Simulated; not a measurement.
# A breaking trace: apex to apex contact, between Ir (111) faces with pyramids, part 3 of 3

Aim: conductance and force as the electrodes are drawn apart.

DFT PBE, plane waves, PAW; relaxation of a junction, electrodes held but for their tips (the session's first sound run).

So far, conductance of the junction (G₀): step 3 (transmission between the leads, displacement 0 Å) 1.14; step 9 (displacement 0.9 Å) 0.913; step 11 (displacement 1.2 Å) 0.735; step 13 (displacement 1.5 Å) 0.524; step 15 (displacement 1.9 Å) 0.277.

## Step 16: Relaxation of the scattering region, displacement 2.4 Å

This step: DFT PBE, plane waves, PAW; relaxation of a junction, electrodes held but for their tips.

The electrodes are moved to a displacement of 2.4 Å, starting from the last relaxed geometry, with the added length put in thirds behind each tip atom and into one gap between the tips; the free atoms then relax.

The cell differs from the one that the last finished run ended in (c 24.159 → 24.659 Å).

File input.yaml:

```yaml
crystal:
  lattice:
    - [8.2095097296, 0.0, 0.0]
    - [4.1047548648, 7.1096439784, 0.0]
    - [0.0, 0.0, 24.6591544189]
  atoms:
    - { symbol: Ir, position: [0.722222222, 0.722222222, 0.0] }
    - { symbol: Ir, position: [0.722222222, 0.055555556, 0.0] }
    - { symbol: Ir, position: [0.722222222, 0.388888889, 0.0] }
    - { symbol: Ir, position: [0.055555556, 0.722222222, 0.0] }
    - { symbol: Ir, position: [0.055555556, 0.055555556, 0.0] }
    - { symbol: Ir, position: [0.055555556, 0.388888889, 0.0] }
    - { symbol: Ir, position: [0.388888889, 0.722222222, 0.0] }
    - { symbol: Ir, position: [0.388888889, 0.055555556, 0.0] }
[... 50 atom lines left out ...]
    - { symbol: Ir, position: [0.944444444, 0.277777778, 0.909390829] }
    - { symbol: Ir, position: [0.277777778, 0.611111111, 0.909390829] }
    - { symbol: Ir, position: [0.277777778, 0.944444444, 0.909390829] }
    - { symbol: Ir, position: [0.277777778, 0.277777778, 0.909390829] }
kpoints:
  mp_grid: { grid: [2, 2, 1] }
scf:
  occupations: { method: fermi_dirac, width: 0.1 }
hamiltonian:
  xc: pbe
relax:
  constraints:
    - { sites: [0, 1, 2, 3, 4, 5, 6, 7, 8, 9, 10, 11, 12, 13, 14, 15, 16, 17, 18, 19, 20, 21, 22, 23, 24, 25, 26, 35, 36, 37, 38, 39, 40, 41, 42, 43, 44, 45, 46, 47, 48, 49, 50, 51, 52, 53, 54, 55, 56, 57, 58, 59, 60, 61] }
  f_tol: 0.05
  max_steps: 45
```

Command:

```console
$ dft run input.yaml --threads 16 --pin off --max-ram 61440MiB --backend cuda --events-out ev --progress --plain --runs-dir out --max-vram 78GiB
```

It took 7.1 s on 1 × NVIDIA GB200 with 16 threads of Arm Neoverse V2, shared host; peak memory 1.7 GiB.

The largest force component on a free atom ends at 0.029 eV/Å, under the limit of 0.05. The apex atoms end 5.26 Å apart.

## Step 17: The series together

Times are for 1 × NVIDIA GB200 with 16 threads of Arm Neoverse V2, shared host. Results by setting:

```csv
no.,displacement (Å),energy at zero smearing less the lowest (eV),time,memory (GiB)
1,0,0,6.2 s,1.5
2,0.3,0.4907,4.8 s,1.6
3,0.6,0.9250,3.7 s,1.6
4,0.9,1.229,3.2 s,1.5
5,1.2,1.420,3.3 s,1.6
6,1.5,1.534,3.6 s,1.5
7,1.9,1.613,4.9 s,1.6
8,2.4,1.655,7.1 s,1.7
```

## Step 18: Transmission, displacement 2.4 Å

This step: DFT PBE, plane waves, PAW; transmission of a junction between electrodes.

File input.yaml:

```yaml
crystal:
  lattice:
    - [8.2095097296, 0.0, 0.0]
    - [4.1047548648, 7.1096439784, 0.0]
    - [0.0, 0.0, 24.6591544189]
  atoms:
    - { symbol: Ir, position: [0.722222222, 0.722222222, -1.0e-10] }
    - { symbol: Ir, position: [0.722222222, 0.055555556, -1.0e-10] }
    - { symbol: Ir, position: [0.722222222, 0.388888889, -1.0e-10] }
    - { symbol: Ir, position: [0.055555556, 0.722222222, -1.0e-10] }
    - { symbol: Ir, position: [0.0555555557, 0.0555555557, -1.0e-10] }
    - { symbol: Ir, position: [0.0555555557, 0.3888888887, -1.0e-10] }
    - { symbol: Ir, position: [0.388888889, 0.722222222, -1.0e-10] }
    - { symbol: Ir, position: [0.3888888887, 0.0555555557, -1.0e-10] }
[... 50 atom lines left out ...]
    - { symbol: Ir, position: [0.944444444, 0.277777778, 0.9093908289] }
    - { symbol: Ir, position: [0.277777778, 0.611111111, 0.9093908289] }
    - { symbol: Ir, position: [0.277777778, 0.944444444, 0.9093908289] }
    - { symbol: Ir, position: [0.277777778, 0.277777778, 0.9093908289] }
kpoints:
  mp_grid: { grid: [4, 4, 1] }
scf:
  occupations: { method: fermi_dirac, width: 0.1 }
hamiltonian:
  xc: pbe
output:
  transmission:
    leads: [[53, 0]]
    e_range: [-0.42, 0.42]
    de: 0.035
    kmesh: [4, 4]
  write_potential: true
  write_density: true
  volumetric_format: npy
```

Elapsed: 81 s, on 1 × NVIDIA GB200 with 16 threads; peak memory 6.2 GiB; 12 min of CPU time.

The conductance is 0.105 G₀. The conductance is 0.38 times that of the last run that gave one. The lead's Hamiltonian steps by 50.4 meV, which the program calls too much for a lead. The largest term of the program's error estimate is 80 %, from band edges of the leads and from resonances.

## Step 19: Comparing the runs

Times are for 1 × NVIDIA GB200 with 16 threads of Arm Neoverse V2, shared host. The series side by side:

```csv
no.,displacement (Å),conductance at 300 K (G₀),time,memory (GiB)
1,0,1.141,76 s,5.9
2,0.3,1.013,70 s,5.8
3,0.6,0.9913,72 s,5.8
4,0.9,0.9126,74 s,5.9
5,1.2,0.7352,79 s,6.2
6,1.5,0.5242,90 s,5.7
7,1.9,0.2765,82 s,5.8
8,2.4,0.1050,81 s,6.2
```

The runs together. Transmission against energy, zero at the Fermi level:

```csv
energy (eV),0,0.3,0.9,1.2,1.9,2.4
-0.420,1.77,1.35,0.659,0.340,0.0627,0.0189
-0.350,1.59,1.28,0.706,0.375,0.0695,0.0211
-0.315,1.38,1.17,0.78,0.449,0.0859,0.0260
-0.245,0.968,0.867,0.924,0.698,0.176,0.0565
-0.175,0.896,0.811,0.946,0.840,0.295,0.102
-0.105,0.918,0.860,0.977,0.889,0.371,0.139
-0.070,0.950,0.901,0.984,0.877,0.372,0.150
0.000,1.08,1.02,0.924,0.733,0.270,0.103
0.070,1.49,1.11,0.797,0.583,0.190,0.0702
0.105,1.72,1.08,0.820,0.612,0.199,0.0730
0.175,1.81,1.40,0.783,0.676,0.289,0.114
0.210,1.93,1.53,1.04,0.823,0.337,0.136
0.245,1.83,1.39,0.949,0.798,0.348,0.143
0.280,1.93,1.77,0.968,0.770,0.317,0.130
0.315,1.72,1.87,0.998,0.753,0.296,0.121
0.350,1.48,1.91,1.17,0.780,0.261,0.102
0.420,1.40,1.98,1.44,1.04,0.365,0.135
```

## Step 20: What came out

| Item | Value |
| --- | --- |
| conductance at 0 Å | 1.14 G₀ |
| conductance at 0.3 Å | 1.01 G₀ |
| conductance at 0.6 Å | 0.991 G₀ |
| conductance at 0.9 Å | 0.913 G₀ |
| conductance at 1.2 Å | 0.735 G₀ |
| conductance at 1.5 Å | 0.524 G₀ |
| conductance at 1.9 Å | 0.277 G₀ |
| conductance at 2.4 Å | 0.105 G₀ |
| largest mean force between two steps, from the relaxed energies | 2.62 nN |

In words: Along the trace the conductance goes from 1.14 G₀ to 0.105 G₀. The mean force, from the relaxations' energies at zero smearing, peaks at 2.62 nN between 0 and 0.3 Å and falls to 0.13 nN by the last step, so the contact gives way after its peak and the current then tunnels. Over the last step the conductance falls by a factor 2.6 while the apex atoms part by 0.51 Å, or 1.9 per Å; vacuum tunnelling through a barrier of 4 to 5 eV gives about 2 per Å. From the first step to the last, the distance that grows most is that between the two tip atoms, from 2.60 to 5.26 Å. The largest force falls in the first interval, so the trace may begin past the contact's plateau. Only 8 atoms are free, and every relaxation keeps 12 symmetry operations or more, which bars some slips and sideways moves. On the relaxations' thin mesh such forces are good to some tenths of a nN. Each step is relaxed from the one before without thermal motion; a real trace also samples thermal rearrangements. Transport is coherent and elastic here: the atoms are frozen, so scattering by vibrations plays no part. The free region is short: held atoms still bear up to 1.6 eV/Å after a relaxation. Spin-orbit coupling is left out, which matters for the bands of heavy atoms. In 8 runs the program finds the step of the lead's Hamiltonian too large, so longer leads may change the transmission. One term of the program's error estimate for a conductance, of a junction or of the perfect wire, reaches 84 % in this session. A junction with open d shells ran without spin, and none was tried there; atoms at the junction may want a moment.

[Logs are printed without paths, hosts, clocks, repeated set-up lines and the standing remarks that a program may print on its own settings, such as how far it seeks lower states.]

[Hosts, paths, dates, database ids (printed as entryN), source tags and the programs' standing remarks are cut or masked in the printed files.]
